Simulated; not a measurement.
# Interface layers in Mo/SiC/Mo, part 3 of 6

The clean Mo/SiC/Mo junction against two with a changed interface. Both electrodes are Mo bcc(001); the barrier is SiC zinc blende(001) (Si and Si faces). In the first transport cell, after relaxation, the nearest pair of electrode and barrier is Mo–Si at 2.65 Å, at a slant, at the lower face and Mo–Si at 2.65 Å, at a slant, at the upper one. Added layers are forced onto the same net, whatever their own spacing. All share a net of side 3.15 Å, which strains the lower electrode by +0.0 % and the barrier by +1.7 %, against typed lattice constants near PBE's. The first steps treat the bulk electrodes alone.

PBE DFT, plane waves, PAW files (the session's first sound run).

So far. Step 3 (Relaxation, 17 atoms): The largest force component on a free atom ends at 0.036 eV/Å. At one or more of this run's solves the program warned of density in the dipole ramp over its bound, where dipole, forces and levels can be off.

### 4. The open system: T(E), inserted clean, atomic planes in the barrier 9

This step: PBE DFT, plane waves, PAW files; ballistic transmission by layer matching between semi-infinite leads.

System of this step: Mo/SiC/Mo. The cell holds 31 atoms: 22 Mo, 5 Si and 4 C. Cell: a = 3.150 Å, b = 3.150 Å, c = 57.194 Å, α = 90.0°, β = 90.0°, γ = 90.0°. Regions: left electrode, 11 atoms (11 Mo); barrier, 9 atoms (5 Si and 4 C); right electrode, 11 atoms (11 Mo). Vacuum lies along c.

The relaxed core is set between ideal electrode layers (this cell holds 9 atomic planes between the electrodes; where that differs from the relaxed slab, whole periods were copied in or cut out without a new relaxation), which the solver continues as semi-infinite leads. A wide energy window on a coarse mesh (10×10) shows where the Fermi level lies against the barrier's bands; the projected density of states shows how far the metals' states reach in.

input.yaml reads:

```yaml
crystal:
  lattice:
    - [3.15, 0.0, 0.0]
    - [0.0, 3.15, 0.0]
    - [0.0, 0.0, 57.1940587655]
  atoms:
    - { symbol: Mo, position: [0.0, 0.0, 0.1223903348] }
    - { symbol: Mo, position: [0.5, 0.5, 0.1500786534] }
    - { symbol: Mo, position: [0.0, 0.0, 0.177766972] }
    - { symbol: Mo, position: [0.5, 0.5, 0.2054552907] }
    - { symbol: Mo, position: [0.0, 0.0, 0.2331436093] }
    - { symbol: Mo, position: [0.5, 0.5, 0.2608319279] }
    - { symbol: Mo, position: [0.0, 0.0, 0.2885202466] }
    - { symbol: Mo, position: [0.5, 0.5, 0.3162085652] }
    - { symbol: Mo, position: [0.0, 0.0, 0.3438968838] }
    - { symbol: Mo, position: [0.5, 0.5, 0.3715852025] }
    - { symbol: Mo, position: [0.0, 0.0, 0.3976950592] }
    - { symbol: Si, position: [0.5, 0.5, 0.4228142234] }
    - { symbol: C, position: [0.0, 0.5, 0.4432988337] }
    - { symbol: Si, position: [0.0, 0.0, 0.4622520907] }
    - { symbol: C, position: [0.5, 0.0, 0.4810755229] }
    - { symbol: Si, position: [0.5, 0.5, 0.4999999804] }
    - { symbol: C, position: [0.0, 0.5, 0.5189244448] }
    - { symbol: Si, position: [0.0, 0.0, 0.5377478713] }
    - { symbol: C, position: [0.5, 0.0, 0.5567011364] }
    - { symbol: Si, position: [0.5, 0.5, 0.577185751] }
    - { symbol: Mo, position: [0.0, 0.0, 0.6023048793] }
    - { symbol: Mo, position: [0.5, 0.5, 0.6284147975] }
    - { symbol: Mo, position: [0.0, 0.0, 0.6561031162] }
    - { symbol: Mo, position: [0.5, 0.5, 0.6837914348] }
    - { symbol: Mo, position: [0.0, 0.0, 0.7114797534] }
    - { symbol: Mo, position: [0.5, 0.5, 0.7391680721] }
    - { symbol: Mo, position: [0.0, 0.0, 0.7668563907] }
    - { symbol: Mo, position: [0.5, 0.5, 0.7945447093] }
    - { symbol: Mo, position: [0.0, 0.0, 0.822233028] }
    - { symbol: Mo, position: [0.5, 0.5, 0.8499213466] }
    - { symbol: Mo, position: [0.0, 0.0, 0.8776096652] }
kpoints:
  mp_grid: { grid: [8, 8, 1] }
scf:
  occupations: { method: fermi_dirac, width: 0.1 }
  max_iter: 150
hamiltonian:
  xc: pbe
output:
  transmission:
    kmesh: [10, 10]
    e_range: [-3, 3]
    de: 0.1
    leads: [[4, 5], [25, 26]]
  dos: { projected: true, e_range: [-6, 5], de: 0.05 }
  write_potential: true
  write_density: true
  volumetric_format: npy
```

Run with:

```console
> dft run input.yaml --threads 4 --pin off --max-ram 12288MiB --backend cpu --events-out ev --progress --plain --runs-dir out
```

Numbers of over 12 decimals in the logs are rounded to 6 here.

The program printed:

```text
Warning: the atoms were moved onto the symmetric positions of the space group found under crystal.symmetry.tolerance 1.0e-5 (fractional; no operation is sought that the atoms, as they stand in a round, miss by more than twice it, and no atom is moved by as much as it), and the run uses the moved positions. Before a round's move an operation carried an atom to 2.75e-6 Å from where it should land, the largest such dist [...]
[...]
Crystal: 31 atoms, lattice volume = 567.508 Å³
Basis set: ecut = 420 eV, 11175 PW (Γ)
Bands: 207, of which v1, the nominal top of the filled ones, is band 172 counted from 1 (171 counted from 0)
Symmetry: 8 space group operations
[...]
k-points: 15 of 64
[...]
SCF iter   1: F=—  HF=-113210.923674 eV  |F-HF|=—  |Δ(HF+E_count)|=         —  Δρ=8.11e-3  dr2=7.31e0  ethr=1.77e-3  ⟨swp⟩=7.7  Hψ=13350  notcnv=0
[...]
SCF iter   9: F=-113210.769420 eV  HF=-113210.769420 eV  |F-HF|=1.61e-8  |Δ(HF+E_count)|=   4.10e-8  Δρ=1.86e-6  dr2=4.97e-8  ethr=2.91e-11  ⟨swp⟩=9.6  Hψ=8787  notcnv=0
SCF 1 converged in 9 iterations: F = -113210.769420 eV  dr2 = 4.97e-8
[...]
transmission: 249 of 2484 steps passed
transmission: 497 of 2484 steps passed
[...]
transmission: 2484 of 2484 steps passed
WARN: The output density's exchange-correlation potential varies sharply where the density is thin. Do not read a vacuum level from v_tot or v_xc, or from such a field of the output density. On a cell that repeats whose density bears no net charge and no dipole along the vacuum's axis use v_es (v_loc + v_h of the components); under efield.dipole_correction with no amplitude use v_es + v_field, which holds any externa [...]
SCF converged after 9 iterations
Free energy (F): -113210.769420 eV
[...]
Internal energy: -113210.162685 eV  (E = F + TS)
E sigma→0 (E₀):  -113210.466053 eV
Entropy (-TS):   -0.606735 eV (-19.572 meV/atom)
Fermi energy:    13.794621 eV
[...]
--- Band table (eV; the first three rows and the last of 15) ---
  k-point 0: bands = [... 168 lower, 13.3595, 13.3595, 13.4026, 13.4026, 13.5439, 13.5439, 13.7485, 13.7490, ... 31 higher]
  k-point 1: bands = [... 168 lower, 13.5050, 13.5359, 13.5371, 13.5800, 13.6820, 13.6965, 13.7748, 13.8226, ... 31 higher]
  k-point 2: bands = [... 168 lower, 13.3594, 13.3879, 13.4825, 14.0398, 14.0434, 14.0618, 14.0687, 14.1018, ... 31 higher]
  k-point 14: bands = [... 168 lower, 14.7624, 14.7624, 14.9713, 14.9713, 15.3725, 15.3725, 15.4181, 15.4815, ... 31 higher]
--- Transmission ---
  basis      : 89 plane waves across, 69 finite elements along
  points     : 36, standing for a mesh of 10 x 10
  energies   : 61 from -3.000000 to 3.000000 eV about the Fermi level, 0.100000 eV apart; the leads are filled to 0.000000 eV, and channels, transmission and decay are at 0.000000 eV
  crystal 0  : Mo1, at the sites [4, 5], period 1.5836 Å, over 15.84 Å; its Hamiltonian steps by up to 52.9 meV: too much for a lead, lay more layers or, if its atoms are ordered, name the step of that order
    offset         : up to 0.0000 Å between an atom of the period and one for which it stands
    channels       : 1.620000e0 a spin
    conductance    : none, the energies end too early or step too widely for 300 K: set another output.transmission.e_range or a lower de, or, where they end at an eighth of basis.ecutwfc, a higher one
    slowest decay  : 0.0711 /Å at (0.2000, 0.5000)
[...]
channels       : 1.620000e0 a spin
[...]
slowest decay  : 0.0694 /Å at (0.5000, 0.2000)
  junction   : crystal 0 to crystal 1, 14.82 to 42.18 Å
    transmission   : 3.298306e-2 a spin
[...]
```

Elapsed: 5.1 min, on 4 threads of Arm Neoverse V1, shared host; peak memory 3.4 GiB.

This step gave:

```
free energy                                         : -113210.7694 eV
Fermi energy                                        : 13.79 eV
level to which the leads are filled                 : 0 eV from the Fermi level
transmission at the Fermi level (a spin, zone mean) : 0.03298
channels of the lower lead                          : 1.62
channels of the upper lead                          : 1.62
potential step in the lower lead                    : 52.9 meV
potential step in the upper lead                    : 31.2 meV
```

One spin. The transmission, zone mean by energy, zero at the Fermi level:

```
energy (eV)  transmission, zone mean
      -3.00                    0.323
      -2.90                    0.382
      -2.80                    0.266
      -2.60                    0.285
      -2.40                    0.169
      -2.20                    0.145
      -2.00                   0.0875
      -1.80                   0.0678
      -1.60                   0.0655
      -1.30                   0.0365
      -1.10                   0.0195
      -0.90                   0.0133
      -0.70                  0.00793
      -0.50                  0.00910
      -0.30                   0.0144
      -0.10                   0.0267
       0.00                   0.0330
       0.10                   0.0362
       0.30                   0.0335
       0.50                   0.0372
       0.70                   0.0530
       0.90                   0.0595
       1.10                   0.0381
       1.30                   0.0244
       1.60                   0.0822
       1.80                   0.0709
       2.00                   0.0455
       2.20                   0.0280
       2.40                   0.0675
       2.60                    0.187
       2.80                    0.273
       2.90                    0.291
       3.00                    0.265
```

One spin. The open channels, zone mean by energy, zero at the Fermi level:

```
energy (eV)  lower lead  upper lead
      -3.00        2.29        2.29
      -2.80        2.45        2.45
      -2.70        2.13        2.13
      -2.50        1.91        1.91
      -2.40        1.63        1.63
      -2.20        1.79        1.79
      -2.00        2.31        2.15
      -1.90        2.63        2.55
      -1.70        3.31        3.31
      -1.50        2.71        2.71
      -1.40        2.43        2.43
      -1.20        2.02        2.02
      -1.10        1.94        1.94
      -0.90        1.74        1.74
      -0.70         1.5         1.5
      -0.60        1.42        1.42
      -0.40        1.46         1.5
      -0.20         1.7         1.7
      -0.10         1.7         1.7
       0.00        1.62        1.62
       0.10        1.82        1.78
       0.20         2.1         2.1
       0.40        2.02        2.02
       0.60        2.34         2.3
       0.70        2.42        2.42
       0.90        2.86        2.86
       1.10        2.82        2.66
       1.20        2.58        2.74
       1.40        2.54        2.54
       1.50        2.54        2.54
       1.70         2.2        2.28
       1.90        2.18        2.18
       2.00        2.42        2.42
       2.20        2.42        2.42
       2.40         2.3         2.4
       2.50        2.24        2.24
       2.70         2.4         2.4
       2.80        2.36        2.48
       3.00        2.16        2.16
```

Transmission over k1 and k2. At 0.0000 eV from the Fermi level; zeros and values more than six decades under the largest are shown at that floor.

log10 of the mean of each cell; the least values stand at a floor. Values, 10 rows by 10 columns:
```
-1.1 -0.3 -6.3 -6.3 -2.5 -2.0 -2.5 -6.3 -6.3 -0.3
-6.3 -6.3 -6.3 -6.3 -3.6 -4.1 -3.6 -6.3 -6.3 -6.3
-6.3 -6.3 -6.3 -2.1 -1.2 -3.2 -1.2 -2.1 -6.3 -6.3
-2.6 -2.5 -3.6 -1.2 -1.6 -2.0 -1.6 -1.2 -3.6 -2.5
-2.0 -2.0 -4.1 -3.2 -2.0 -0.9 -2.0 -3.2 -4.1 -2.0
-2.6 -2.5 -3.6 -1.2 -1.6 -2.0 -1.6 -1.2 -3.6 -2.5
-6.3 -6.3 -6.3 -2.1 -1.2 -3.2 -1.2 -2.1 -6.3 -6.3
-6.3 -6.3 -6.3 -6.3 -3.6 -4.1 -3.6 -6.3 -6.3 -6.3
-1.1 -0.3 -6.3 -6.3 -2.5 -2.0 -2.5 -6.3 -6.3 -0.3
-0.6 -1.1 -6.3 -6.3 -2.6 -2.0 -2.6 -6.3 -6.3 -1.1
```
Columns: k1 (b1) from -0.5 to 0.4; rows upwards: k2 (b2) from -0.5 to 0.4.

Open channels of the lower lead over k1 and k2. At 0.0000 eV from the Fermi level.

Ten even steps from '_' (0.00) to '@' (4.00):
```
++::____##@@##____::
________::##::______
______::++++++::____
@@##::++@@@@@@++::##
@@@@##++@@@@@@++##@@
@@##::++@@@@@@++::##
______::++++++::____
________::##::______
++::____##@@##____::
++++____@@@@@@____++
```
Columns: k1 (b1) from -0.5 to 0.4; rows upwards: k2 (b2) from -0.5 to 0.4.

Projected DOS an atom over height of the atomic layer and energy from the Fermi level. Layers: Mo Mo Mo Mo Mo Mo Mo Mo Mo Mo Mo Si C Si C Si C Si C Si Mo Mo Mo Mo Mo Mo Mo Mo Mo Mo Mo; projections on atoms miss part of the total, and the computed bands can run out at the top of the range; a column is the mean of 2 neighbouring layers, the last of those left over.

Ten even steps from '0' (0.02 states/eV) to '9' (2.67 states/eV), each cell a mean:
```
5343420000444345
4232320000333325
4233320000333226
5111110000211119
5211220000322217
4111110000211116
3222220000322224
4443320000334445
5666520000466655
5455420000455445
4323420011433344
6555521221455565
5666621212566663
5445621211455454
3432322222332342
3565432122455551
2545421111344451
2544421211344540
0233311111333310
0011112122111000
0000011111000000
0000001111000000
```
Columns: height of the atomic layer (Å) from 7.79 to 50.2 (not evenly spaced); rows upwards: energy from the Fermi level (eV) from -6 to 1.

At the Fermi level the transmission is 0.033, as a zone mean for one spin on this coarse mesh. At the Fermi level the layers of this cell's barrier hold from 0.025 to 0.14 states an eV and atom. In the worse lead the potential repeats within 53 meV, which the program flags as too much for a lead, so G carries that doubt.

### 5. Conductance, inserted clean, atomic planes in the barrier 9

The conductance needs T(E) within ten thermal energies of the Fermi level, on steps under 1.5 kT, and a finer mesh (26×26), since the current can rest on few wavevectors.

Edit input.yaml of step 4 so:

```diff
@@ -46,9 +46,5 @@
   transmission:
-    kmesh: [10, 10]
-    e_range: [-3, 3]
-    de: 0.1
+    kmesh: [26, 26]
+    e_range: [-0.26, 0.27]
+    de: 0.0375
     leads: [[4, 5], [25, 26]]
-  dos: { projected: true, e_range: [-6, 5], de: 0.05 }
-  write_potential: true
-  write_density: true
-  volumetric_format: npy
```

The program printed:

```text
[...]
Crystal: 31 atoms, lattice volume = 567.508 Å³
Basis set: ecut = 420 eV, 11175 PW (Γ)
Bands: 207, of which v1, the nominal top of the filled ones, is band 172 counted from 1 (171 counted from 0)
Symmetry: 8 space group operations
[...]
k-points: 15 of 64
[...]
SCF iter   1: F=—  HF=-113210.923674 eV  |F-HF|=—  |Δ(HF+E_count)|=         —  Δρ=8.11e-3  dr2=7.31e0  ethr=1.77e-3  ⟨swp⟩=7.7  Hψ=13350  notcnv=0
[...]
SCF iter   9: F=-113210.769420 eV  HF=-113210.769420 eV  |F-HF|=1.61e-8  |Δ(HF+E_count)|=   4.10e-8  Δρ=1.86e-6  dr2=4.97e-8  ethr=2.91e-11  ⟨swp⟩=9.6  Hψ=8787  notcnv=0
SCF 1 converged in 9 iterations: F = -113210.769420 eV  dr2 = 4.97e-8
[...]
transmission: 1078 of 10780 steps passed
transmission: 2156 of 10780 steps passed
[...]
transmission: 10780 of 10780 steps passed
SCF converged after 9 iterations
Free energy (F): -113210.769420 eV
[...]
Internal energy: -113210.162685 eV  (E = F + TS)
E sigma→0 (E₀):  -113210.466053 eV
Entropy (-TS):   -0.606735 eV (-19.572 meV/atom)
Fermi energy:    13.794621 eV
[...]
--- Band table (eV; the first three rows and the last of 15) ---
  k-point 0: bands = [... 168 lower, 13.3595, 13.3595, 13.4026, 13.4026, 13.5439, 13.5439, 13.7485, 13.7490, ... 31 higher]
  k-point 1: bands = [... 168 lower, 13.5050, 13.5359, 13.5371, 13.5800, 13.6820, 13.6965, 13.7748, 13.8226, ... 31 higher]
  k-point 2: bands = [... 168 lower, 13.3594, 13.3879, 13.4825, 14.0398, 14.0434, 14.0618, 14.0687, 14.1018, ... 31 higher]
  k-point 14: bands = [... 168 lower, 14.7624, 14.7624, 14.9713, 14.9713, 15.3725, 15.3725, 15.4181, 15.4815, ... 31 higher]
--- Transmission ---
  basis      : 89 plane waves across, 55 finite elements along
  points     : 196, standing for a mesh of 26 x 26
  filling    : by the input's occupations and mesh, since the crystals that have channels conduct as metals do. If one of these is a semiconductor, that mesh has misplaced its level
[...]
filled         : 12.5 meV under the level at which it is neutral
    channels       : 1.606509e0 a spin
    conductance    : 1.2480e15 S/m² at 300 K; may be off by some 0.0 % by where its bands' edges are placed, 4.5 % from the k-mesh, 0.1 % from the distance to neutral
    slowest decay  : 0.0170 /Å at (0.1923, 0.2308)
[...]
filled         : 19.2 meV under the level at which it is neutral
    channels       : 1.606509e0 a spin
[...]
slowest decay  : 0.0123 /Å at (0.2308, 0.1923)
  junction   : crystal 0 to crystal 1, 14.82 to 42.18 Å
    transmission   : 2.347723e-2 a spin
    conductance    : 1.8273e13 S/m² at 300 K (2.3059e13 on every other point, 1.8215e13 on every other energy)
    error estimate : 0.3 % from the energy spacing and 0.0 % from band edges of the leads and from resonances (wavevectors taken as independent; lower de), 33.0 % from the k-mesh, 36.3 % from the steps of its leads' Hamiltonians or their offsets (lay more layers), 0.5 % from the distance to neutral
    resistance     : 5.3925e-2 Ω µm² beyond half of each lead's own
```

Run time: 9.7 min. Hardware: 4 threads; peak memory 3 GiB.

This step gave:

```
transmission at the Fermi level (a spin, zone mean) : 0.02348
channels of the lower lead                          : 1.607
channels of the upper lead                          : 1.607
ballistic conductance of the lower lead             : 1.25e15 S/m²
ballistic conductance of the upper lead             : 1.25e15 S/m²
junction conductance                                : 1.83e13 S/m²
error estimates by source, in the log's order       : 0.3, 0, 33, 36.3, 0.5 %
resistance-area product beyond the leads            : 0.05393 Ω um²
```

One spin. Transmission, zone mean against energy, zero at the Fermi level:

| energy (eV) | transmission, zone mean |
| --- | --- |
| -0.260 | 0.0227 |
| -0.223 | 0.0215 |
| -0.185 | 0.0213 |
| -0.147 | 0.0223 |
| -0.110 | 0.0225 |
| -0.072 | 0.0226 |
| -0.035 | 0.0232 |
| 0.003 | 0.0235 |
| 0.040 | 0.0237 |
| 0.077 | 0.0243 |
| 0.115 | 0.0232 |
| 0.152 | 0.0243 |
| 0.190 | 0.0252 |
| 0.228 | 0.0272 |
| 0.265 | 0.0274 |

One spin. Open channels, zone mean against energy, zero at the Fermi level:

```
energy (eV)  lower lead  upper lead
     -0.260        1.51        1.51
     -0.223        1.61        1.56
     -0.185        1.61        1.58
     -0.147        1.59        1.61
     -0.110        1.59        1.59
     -0.072        1.60        1.61
     -0.035        1.61        1.59
      0.003        1.61        1.61
      0.040        1.59        1.58
      0.077        1.59        1.57
      0.115        1.67        1.66
      0.152        1.75        1.72
      0.190        1.84        1.84
      0.228        1.90        1.87
      0.265        2.06        1.99
```

Transmission over k1 and k2. At 0.0025 eV from the Fermi level; zeros and values more than six decades under the largest are shown at that floor.

log10 of the mean of each cell; the least values stand at a floor. Values, 12 rows by 16 columns:
```
-0.8 -0.9 -1.0 -6.3 -6.3 -4.2 -2.7 -2.2 -2.0 -2.3 -3.2 -4.9 -6.3 -6.3 -0.8 -0.9
-1.9 -0.9 -1.0 -6.3 -6.3 -6.3 -2.9 -2.3 -2.3 -2.3 -4.1 -6.3 -6.3 -6.3 -0.8 -1.2
-6.3 -6.3 -6.3 -6.3 -6.3 -2.1 -1.5 -2.2 -3.1 -1.9 -1.6 -2.8 -6.3 -6.3 -6.3 -6.3
-3.9 -4.5 -6.3 -2.5 -2.2 -2.1 -1.4 -1.3 -1.9 -1.2 -1.7 -2.2 -2.1 -6.3 -5.4 -4.2
-2.6 -2.6 -2.6 -2.0 -1.4 -1.3 -1.6 -1.5 -1.6 -1.5 -1.5 -1.3 -1.5 -2.7 -2.6 -2.6
-2.1 -2.1 -2.2 -2.9 -2.3 -1.6 -1.7 -1.1 -1.0 -1.3 -1.6 -1.8 -2.7 -2.6 -2.1 -2.1
-2.2 -2.2 -2.2 -2.4 -1.6 -1.2 -1.5 -1.2 -1.2 -1.4 -1.4 -1.3 -1.9 -2.5 -2.2 -2.2
-3.2 -3.3 -4.3 -2.0 -1.5 -1.9 -1.6 -1.3 -1.8 -1.3 -1.9 -1.7 -1.5 -3.9 -3.8 -3.2
-4.9 -6.3 -6.3 -6.3 -3.8 -2.0 -1.3 -1.6 -2.5 -1.4 -1.5 -2.6 -6.3 -6.3 -6.3 -6.3
-6.3 -6.3 -6.3 -6.3 -6.3 -2.5 -2.0 -2.5 -2.8 -2.3 -2.0 -3.2 -6.3 -6.3 -6.3 -6.3
-1.2 -0.7 -0.7 -6.3 -6.3 -5.0 -2.8 -2.2 -2.1 -2.3 -3.5 -5.8 -6.3 -6.3 -0.5 -1.0
-0.7 -0.9 -1.6 -6.3 -5.6 -3.8 -2.7 -2.2 -2.1 -2.3 -3.1 -4.4 -6.3 -6.3 -1.2 -0.8
```
Columns: k1 (b1) from -0.5 to 0.462; rows upwards: k2 (b2) from -0.5 to 0.462.

G = 1.8e13 S/m² (1/G = 0.0547 Ω µm²). The largest error estimate is 36 %, from the leads' potential steps. In the worse lead the potential repeats within 53 meV, which the program flags as too much for a lead, so G carries that doubt. By hand, Landauer's formula with T at one energy: G = (e²/h) ΣT / A = 3.874e-5 S × 0.0470 / 9.922 Å² = 1.8e13 S/m², with T summed over both spins. The printed value averages T over the Fermi window and is 1.00 times this.

(Continued in part 4 of 6.)

[Logs are printed without paths, hosts, clocks, repeated set-up lines and the standing remarks that a program may print on its own settings, such as how far it seeks lower states.]

[Hosts, paths, dates, database ids (printed as entryN), source tags and the programs' standing remarks are cut or masked in the printed files.]
